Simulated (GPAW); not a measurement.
# Work function of 1T-MnCl2 monolayer at several levels

Wanted: work functions and dipole of 1T-MnCl2 monolayer, with the cost of each level. Where a layer proves gapped, the work function hangs on where the smearing puts the Fermi level, and the band edges take its place.

Program: GPAW 26.7.0. Level of theory: GPAW, PAW setups; layer in a repeated cell with vacuum, relaxation of atoms and in-plane cell, in the first sound run; inputs show where later runs differ. Results are calculated unless marked as measured.

## (1) Set-up

The cell holds 3 atoms: 2 Cl and 1 Mn. Cell: a = 3.720 Å, b = 3.720 Å, c = 15.959 Å, α = 90.0°, β = 90.0°, γ = 120.0°. Vacuum lies along c.

## (2) Relaxation

Forces are removed first; all later runs use this geometry.

run.py

```python
import json
import numpy as np
from ase import Atoms
from ase.filters import FrechetCellFilter
from ase.optimize import BFGS
from gpaw import GPAW, PW

slab = Atoms(
    ['Cl', 'Mn', 'Cl'],
    positions=[
        [1.86000, 1.07387, 7.00000],
        [0.00000, 0.00000, 7.97937],
        [-0.00000, 2.14774, 8.95873]],
    cell=[[3.72, 0.0, 0.0], [-1.86, 3.22161, 0.0], [0.0, 0.0, 15.9587]],
    pbc=[True, True, True],
    magmoms=[0.0, 4.0, 0.0])

slab.calc = GPAW(mode=PW(600), xc='PBE', kpts={'size': (9, 9, 1), 'gamma': True},
                 occupations={'name': 'fermi-dirac', 'width': 0.05}, nbands='160%',
                 convergence={'density': 1e-05}, maxiter=200,
                 symmetry={'tolerance': 1e-3}, txt='slab.txt')
result = {}
# The in-plane cell is free; stress needs a cell that repeats along all three vectors
path = []
opt = BFGS(FrechetCellFilter(slab, mask=[1, 1, 0, 0, 0, 1]), maxstep=0.2)
opt.attach(lambda: path.append((slab.get_potential_energy(), slab.positions.tolist(), slab.get_forces().tolist())))
result['relaxed'] = bool(opt.run(fmax=0.02, steps=45))
result['path'] = path
result['cell'] = slab.cell.tolist()
print('in-plane lattice', slab.cell.cellpar().round(4)[[0, 1, 5]])
energy = slab.get_potential_energy()
fermi = slab.calc.get_fermi_level()
v = slab.calc.get_electrostatic_potential().mean((0, 1)) - fermi
n = slab.calc.get_pseudo_density().mean((0, 1))
L = slab.cell[2, 2]
z = np.arange(len(v)) * L / len(v)
low, high = slab.positions[:, 2].min(), slab.positions[:, 2].max()
below, above = np.interp([low - 4.8, high + 4.8], z, v)
slopes = [np.interp(x, z, np.gradient(v, z)) for x in (low - 4.8, high + 4.8)]
eps = np.array([[slab.calc.get_eigenvalues(k, s) for k in range(len(slab.calc.get_ibz_k_points()))]
                for s in range(slab.calc.get_number_of_spins())]) - fermi
top, bottom = eps[eps < 0].max(), eps[eps > 0].min()
dipole = slab.get_dipole_moment()[2]
print(f'energy {energy:.4f} eV, Fermi level {fermi:.4f} eV, dipole {dipole:.5f} e A')
print(f'potential 4.8 A off the faces, from the Fermi level: lower {below:.4f} eV, upper {above:.4f} eV')
print(f'slope of the potential there: lower {slopes[0]:.5f}, upper {slopes[1]:.5f} eV/A')
print(f'nearest levels on the mesh: {top:.4f} and {bottom:.4f} eV')
print('magnetic moment', round(slab.get_magnetic_moment(), 3))
result.update(energy=energy, fermi=fermi, dipole=dipole, below=below, above=above, slopes=slopes, edges=[top, bottom],
              z=z.tolist(), v=v.tolist(), n=n.tolist(), positions=slab.positions.tolist(),
              forces=slab.get_forces(apply_constraint=False).tolist(), moments=slab.get_magnetic_moments().tolist())
json.dump(result, open('result.json', 'w'))
```

The run is started by

```console
OMP_NUM_THREADS=1 OPENBLAS_NUM_THREADS=1 python run.py
```

Output:

```text
Step          Energy          fmax
BFGS:    0      -15.226687        3.331736
BFGS:    1      -15.661563        2.557115
BFGS:    2      -16.289418        0.856801
BFGS:    3      -16.349218        0.429028
BFGS:    4      -16.364373        0.435338
BFGS:    5      -16.378443        0.503454
BFGS:    6      -16.407342        0.528815
BFGS:    7      -16.438888        0.415969
BFGS:    8      -16.462014        0.189023
BFGS:    9      -16.468487        0.043781
BFGS:   10      -16.468869        0.002558
in-plane lattice [  3.7133   3.7133 120.    ]
energy -16.4689 eV, Fermi level -2.1080 eV, dipole 0.00035 e A
potential 4.8 A off the faces, from the Fermi level: lower 5.4030 eV, upper 5.4019 eV
slope of the potential there: lower 0.00027, upper 0.00032 eV/A
nearest levels on the mesh: -0.9041 and 0.9064 eV
magnetic moment 5.0
```

The job ended after 19 min (1 thread of Arm Neoverse V1, shared host; peak memory 0.47 GiB).

Numbers from this step:

* dipole along the normal: 3.45e-4 e·Å
* levels nearest the Fermi level on the mesh: -0.9041, 0.9064 eV from the Fermi level
* site moments: 0.06945, 4.360, 0.06945 μB
* sum of the site moments: 4.499 μB

Table of electrostatic potential energy of an electron (without an applied field's), less the Fermi level, planar mean by z:

z (Å), electrostatic potential energy of an electron (without an applied field's), less the Fermi level, planar mean (eV) and a bar from the least value:
```
        0        5.4 ##############################
        1        5.4 ##############################
        2        5.4 ##############################
        3        5.4 ##############################
        4        5.4 ##############################
        5        5.2 ##############################
        6        0.2 ###################
        7       -6.3 ######
        8       -9.1 
        9       -7.1 ####
       10        0.8 #####################
       11        5.2 ##############################
       12        5.4 ##############################
       13        5.4 ##############################
       14        5.4 ##############################
       15        5.4 ##############################
```

The pseudo valence density, planar mean by z:

| z (Å) | pseudo valence density, planar mean (e/Å³) |
| --- | --- |
| 0.00 | 0 |
| 0.50 | 0 |
| 0.83 | 0 |
| 1.33 | 0 |
| 1.66 | 0 |
| 2.16 | 0 |
| 2.49 | 3.1e-6 |
| 2.99 | 1.4e-5 |
| 3.49 | 7.3e-5 |
| 3.82 | 2.2e-4 |
| 4.32 | 0.00114 |
| 4.65 | 0.00347 |
| 5.15 | 0.0190 |
| 5.49 | 0.0592 |
| 5.98 | 0.259 |
| 6.48 | 0.384 |
| 6.82 | 0.432 |
| 7.31 | 0.393 |
| 7.65 | 0.865 |
| 8.15 | 1.31 |
| 8.48 | 0.523 |
| 8.98 | 0.433 |
| 9.31 | 0.391 |
| 9.81 | 0.349 |
| 10.31 | 0.102 |
| 10.64 | 0.0337 |
| 11.14 | 0.00609 |
| 11.47 | 0.00198 |
| 11.97 | 3.8e-4 |
| 12.30 | 1.3e-4 |
| 12.80 | 2.5e-5 |
| 13.30 | 4.7e-6 |
| 13.63 | 0 |
| 14.13 | 0 |
| 14.46 | 0 |
| 14.96 | 0 |
| 15.29 | 0 |
| 15.79 | 0 |

Site moment by atom:

| atom | site moment (μB) |
| --- | --- |
| Cl1 | 0.07 |
| Mn2 | 4.36 |
| Cl3 | 0.07 |

The relaxation lowered the energy of the cell by 1.24 eV (energies extrapolated to zero smearing; the optimiser's log prints free energies). The largest force left on a free atom is 0.0024 eV/Å.

## (3) Plane waves, PBE

The work function is the vacuum plateau of the electrostatic potential less the Fermi level; a dipole layer lets the two faces have plateaus of their own.

This step: GPAW, PAW setups; slab in vacuum (GPAW 26.7.0).

The cell differs from the one that the last finished run ended in (c 15.959 → 16.776 Å).

Changes to run.py since step 2:

```diff
@@ -3,4 +3,2 @@
 from ase import Atoms
-from ase.filters import FrechetCellFilter
-from ase.optimize import BFGS
 from gpaw import GPAW, PW
@@ -10,22 +8,15 @@
     positions=[
-        [1.86000, 1.07387, 7.00000],
-        [0.00000, 0.00000, 7.97937],
-        [-0.00000, 2.14774, 8.95873]],
-    cell=[[3.72, 0.0, 0.0], [-1.86, 3.22161, 0.0], [0.0, 0.0, 15.9587]],
-    pbc=[True, True, True],
+        [1.85663, 1.07193, 7.00000],
+        [-0.00000, 0.00000, 8.38794],
+        [0.00000, 2.14385, 9.77588]],
+    cell=[[3.71326, 0.0, 0.0], [-1.85663, 3.21578, 0.0], [0.0, 0.0, 16.7759]],
+    pbc=[True, True, False],
     magmoms=[0.0, 4.0, 0.0])
 
-slab.calc = GPAW(mode=PW(600), xc='PBE', kpts={'size': (9, 9, 1), 'gamma': True},
+slab.calc = GPAW(mode=PW(400), xc='PBE', kpts={'size': (9, 9, 1), 'gamma': True},
                  occupations={'name': 'fermi-dirac', 'width': 0.05}, nbands='160%',
                  convergence={'density': 1e-05}, maxiter=200,
+                 poissonsolver={'dipolelayer': 'xy'},
                  symmetry={'tolerance': 1e-3}, txt='slab.txt')
 result = {}
-# The in-plane cell is free; stress needs a cell that repeats along all three vectors
-path = []
-opt = BFGS(FrechetCellFilter(slab, mask=[1, 1, 0, 0, 0, 1]), maxstep=0.2)
-opt.attach(lambda: path.append((slab.get_potential_energy(), slab.positions.tolist(), slab.get_forces().tolist())))
-result['relaxed'] = bool(opt.run(fmax=0.02, steps=45))
-result['path'] = path
-result['cell'] = slab.cell.tolist()
-print('in-plane lattice', slab.cell.cellpar().round(4)[[0, 1, 5]])
 energy = slab.get_potential_energy()
```

Output:

```text
energy -16.3960 eV, Fermi level -2.2683 eV, dipole -0.00018 e A
potential 4.8 A off the faces, from the Fermi level: lower 5.4013 eV, upper 5.4042 eV
slope of the potential there: lower -0.00003, upper 0.00003 eV/A
nearest levels on the mesh: -0.9026 and 0.9051 eV
magnetic moment 5.0
```

Wall time 63 s (1 thread); peak memory 0.23 GiB.

Numbers from this step:

- dipole along the normal: -1.83e-4 e·Å
- levels nearest the Fermi level on the mesh: -0.9026, 0.9051 eV from the Fermi level
- upper work function: 5.404 eV
- lower work function: 5.401 eV
- site moments: 0.06867, 4.359, 0.06867 μB
- upper ionisation energy: 6.307 eV
- sum of the site moments: 4.496 μB

Table of electrostatic potential energy of an electron (without an applied field's), less the Fermi level, planar mean by z:

z (Å), electrostatic potential energy of an electron (without an applied field's), less the Fermi level, planar mean (eV) and a bar from the least value:
```
      0.0        5.4 ##############################
      0.5        5.4 ##############################
      1.0        5.4 ##############################
      1.5        5.4 ##############################
      2.0        5.4 ##############################
      2.5        5.4 ##############################
      3.0        5.4 ##############################
      3.5        5.4 ##############################
      4.0        5.4 ##############################
      4.5        5.4 ##############################
      5.0        5.4 ##############################
      5.5        5.2 ##############################
      6.0        4.1 ############################
      6.5       -1.5 ###################
      7.0      -13.0 
      7.5       -4.9 #############
      8.0       -5.9 ############
      8.5       -8.8 #######
      9.0       -3.9 ###############
      9.5       -9.1 ######
     10.0       -9.0 #######
     10.5        2.0 #########################
     11.0        4.8 #############################
     11.5        5.3 ##############################
     12.0        5.4 ##############################
     12.5        5.4 ##############################
     13.0        5.4 ##############################
     13.5        5.4 ##############################
     14.0        5.4 ##############################
     14.5        5.4 ##############################
     15.0        5.4 ##############################
     15.5        5.4 ##############################
     16.0        5.4 ##############################
     16.5        5.4 ##############################
```

Pseudo valence density, planar mean against z:

| z (Å) | pseudo valence density, planar mean (e/Å³) |
| --- | --- |
| 0.00 | 0 |
| 0.63 | 0 |
| 1.05 | 0 |
| 1.68 | 0 |
| 2.31 | 0 |
| 2.94 | 3.4e-6 |
| 3.36 | 1.2e-5 |
| 3.98 | 9.7e-5 |
| 4.61 | 7.7e-4 |
| 5.24 | 0.00637 |
| 5.66 | 0.0269 |
| 6.29 | 0.202 |
| 6.92 | 0.382 |
| 7.34 | 0.439 |
| 7.97 | 0.660 |
| 8.60 | 1.20 |
| 9.23 | 0.398 |
| 9.65 | 0.409 |
| 10.28 | 0.320 |
| 10.90 | 0.0548 |
| 11.32 | 0.0130 |
| 11.95 | 0.00154 |
| 12.58 | 1.9e-4 |
| 13.21 | 2.4e-5 |
| 13.63 | 6.1e-6 |
| 14.26 | 0 |
| 14.89 | 0 |
| 15.52 | 0 |
| 15.94 | 0 |
| 16.57 | 0 |

The layer is gapped, so the Fermi level lies somewhere inside the gap, set by smearing and numerics, and these work functions are no property of the material; the band edges below the vacuum level are. The potential is flat to 3.3e-5 eV/Å where it is read, so the vacuum is wide enough.

## (4) Self-consistent run: xc = "RPBE"

The same geometry under RPBE, to see how far the functional moves the levels against the vacuum.

Changes to run.py since step 3:

```diff
@@ -15,3 +15,3 @@
 
-slab.calc = GPAW(mode=PW(400), xc='PBE', kpts={'size': (9, 9, 1), 'gamma': True},
+slab.calc = GPAW(mode=PW(400), xc='RPBE', kpts={'size': (9, 9, 1), 'gamma': True},
                  occupations={'name': 'fermi-dirac', 'width': 0.05}, nbands='160%',
```

Output:

```text
energy -15.7692 eV, Fermi level -2.1310 eV, dipole -0.00018 e A
potential 4.8 A off the faces, from the Fermi level: lower 5.2735 eV, upper 5.2764 eV
slope of the potential there: lower -0.00004, upper 0.00004 eV/A
nearest levels on the mesh: -0.9874 and 0.9912 eV
magnetic moment 5.0
```

Elapsed: 63 s, on 1 thread; peak memory 0.23 GiB.

This step gave:

```yaml
levels_nearest_the_fermi_level_on_the_mesh: -0.9874, 0.9912 eV from the Fermi level
upper_work_function: 5.276 eV
lower_work_function: 5.274 eV
site_moments: 0.06468, 4.380, 0.06468 μB
upper_ionisation_energy: 6.264 eV
sum_of_the_site_moments: 4.509 μB
```

Electrostatic potential energy of an electron (without an applied field's), less the Fermi level, planar mean against z:

| z (Å) | electrostatic potential energy of an electron (without an applied field's), less the Fermi level, planar mean (eV) |
| --- | --- |
| 0.0 | 5.27 |
| 0.5 | 5.27 |
| 1.0 | 5.27 |
| 1.5 | 5.27 |
| 2.0 | 5.27 |
| 2.5 | 5.27 |
| 3.0 | 5.27 |
| 3.5 | 5.27 |
| 4.0 | 5.27 |
| 4.5 | 5.26 |
| 5.0 | 5.22 |
| 5.5 | 5.02 |
| 6.0 | 3.93 |
| 6.5 | -1.64 |
| 7.0 | -13.2 |
| 7.5 | -5.10 |
| 8.0 | -6.11 |
| 8.5 | -8.98 |
| 9.0 | -4.13 |
| 9.5 | -9.25 |
| 10.0 | -9.10 |
| 10.5 | 1.90 |
| 11.0 | 4.65 |
| 11.5 | 5.16 |
| 12.0 | 5.25 |
| 12.5 | 5.27 |
| 13.0 | 5.28 |
| 13.5 | 5.28 |
| 14.0 | 5.28 |
| 14.5 | 5.28 |
| 15.0 | 5.28 |
| 15.5 | 5.28 |
| 16.0 | 5.28 |
| 16.5 | 5.28 |

The pseudo valence density, planar mean by z:

| z (Å) | pseudo valence density, planar mean (e/Å³) |
| --- | --- |
| 0.00 | 0 |
| 0.63 | 0 |
| 1.05 | 0 |
| 1.68 | 0 |
| 2.31 | 0 |
| 2.94 | 3.7e-6 |
| 3.36 | 1.3e-5 |
| 3.98 | 1.0e-4 |
| 4.61 | 8.0e-4 |
| 5.24 | 0.00637 |
| 5.66 | 0.0267 |
| 6.29 | 0.202 |
| 6.92 | 0.382 |
| 7.34 | 0.439 |
| 7.97 | 0.659 |
| 8.60 | 1.20 |
| 9.23 | 0.398 |
| 9.65 | 0.409 |
| 10.28 | 0.320 |
| 10.90 | 0.0546 |
| 11.32 | 0.0129 |
| 11.95 | 0.00159 |
| 12.58 | 2.0e-4 |
| 13.21 | 2.6e-5 |
| 13.63 | 6.7e-6 |
| 14.26 | 0 |
| 14.89 | 0 |
| 15.52 | 0 |
| 15.94 | 0 |
| 16.57 | 0 |

Force by atom:

| atom | x (eV/Å) | y (eV/Å) | z (eV/Å) | size |
| --- | --- | --- | --- | --- |
| Cl1 | 0.000 | 0.000 | -0.227 | 0.227 |
| Mn2 | 0.000 | 0.000 | 0.000 | 0.000 |
| Cl3 | 0.000 | 0.000 | 0.227 | 0.227 |

The highest filled level lies 0.987 eV under the Fermi level, so the ionisation energy from the upper face is 5.276 + 0.987 = 6.264 eV, against 6.307 eV in the base run.

## (5) Self-consistent run: xc = "LDA"

The same geometry under LDA, to see how far the functional moves the levels against the vacuum.

Changes to run.py since step 4:

```diff
@@ -15,3 +15,3 @@
 
-slab.calc = GPAW(mode=PW(400), xc='RPBE', kpts={'size': (9, 9, 1), 'gamma': True},
+slab.calc = GPAW(mode=PW(400), xc='LDA', kpts={'size': (9, 9, 1), 'gamma': True},
                  occupations={'name': 'fermi-dirac', 'width': 0.05}, nbands='160%',
```

Output:

```text
energy -17.5526 eV, Fermi level -2.6277 eV, dipole -0.00018 e A
potential 4.8 A off the faces, from the Fermi level: lower 5.7460 eV, upper 5.7490 eV
slope of the potential there: lower -0.00003, upper 0.00003 eV/A
nearest levels on the mesh: -0.6997 and 0.7050 eV
magnetic moment 5.0
```

Run time: 59 s. Hardware: 1 thread; peak memory 0.22 GiB.

Numbers from this step:

```yaml
levels_nearest_the_fermi_level_on_the_mesh: -0.6997, 0.7050 eV from the Fermi level
upper_work_function: 5.749 eV
lower_work_function: 5.746 eV
site_moments: 0.07315, 4.314, 0.07315 μB
upper_ionisation_energy: 6.449 eV
sum_of_the_site_moments: 4.460 μB
```

The highest filled level lies 0.700 eV under the Fermi level, so the ionisation energy from the upper face is 5.749 + 0.700 = 6.449 eV, against 6.307 eV in the base run.

## (6) Self-consistent run: xc = "vdW-DF2"

The same geometry under vdW-DF2, to see how far the functional moves the levels against the vacuum (the van der Waals functionals take revPBE setups).

Changes to run.py since step 5:

```diff
@@ -15,3 +15,3 @@
 
-slab.calc = GPAW(mode=PW(400), xc='LDA', kpts={'size': (9, 9, 1), 'gamma': True},
+slab.calc = GPAW(mode=PW(400), xc='vdW-DF2', kpts={'size': (9, 9, 1), 'gamma': True},
                  occupations={'name': 'fermi-dirac', 'width': 0.05}, nbands='160%',
```

Output:

```text
energy -122.5823 eV, Fermi level -2.7189 eV, dipole -0.00018 e A
potential 4.8 A off the faces, from the Fermi level: lower 5.9279 eV, upper 5.9309 eV
slope of the potential there: lower -0.00009, upper 0.00009 eV/A
nearest levels on the mesh: -0.7648 and 0.7715 eV
magnetic moment 5.0
```

Wall time 66 s (1 thread); peak memory 0.37 GiB.

Numbers from this step:

- levels nearest the Fermi level on the mesh: -0.7648, 0.7715 eV from the Fermi level
- upper work function: 5.931 eV
- lower work function: 5.928 eV
- site moments: 0.08299, 4.342, 0.08299 μB
- upper ionisation energy: 6.696 eV
- sum of the site moments: 4.508 μB

The highest filled level lies 0.765 eV under the Fermi level, so the ionisation energy from the upper face is 5.931 + 0.765 = 6.696 eV, against 6.307 eV in the base run.

(Part 1 of 2 ends here.)

[Logs are printed without paths, hosts, clocks, repeated set-up lines and the standing remarks that a program may print on its own settings, such as how far it seeks lower states.]

[Hosts, paths, dates, database ids (printed as entryN), source tags and the programs' standing remarks are cut or masked in the printed files.]
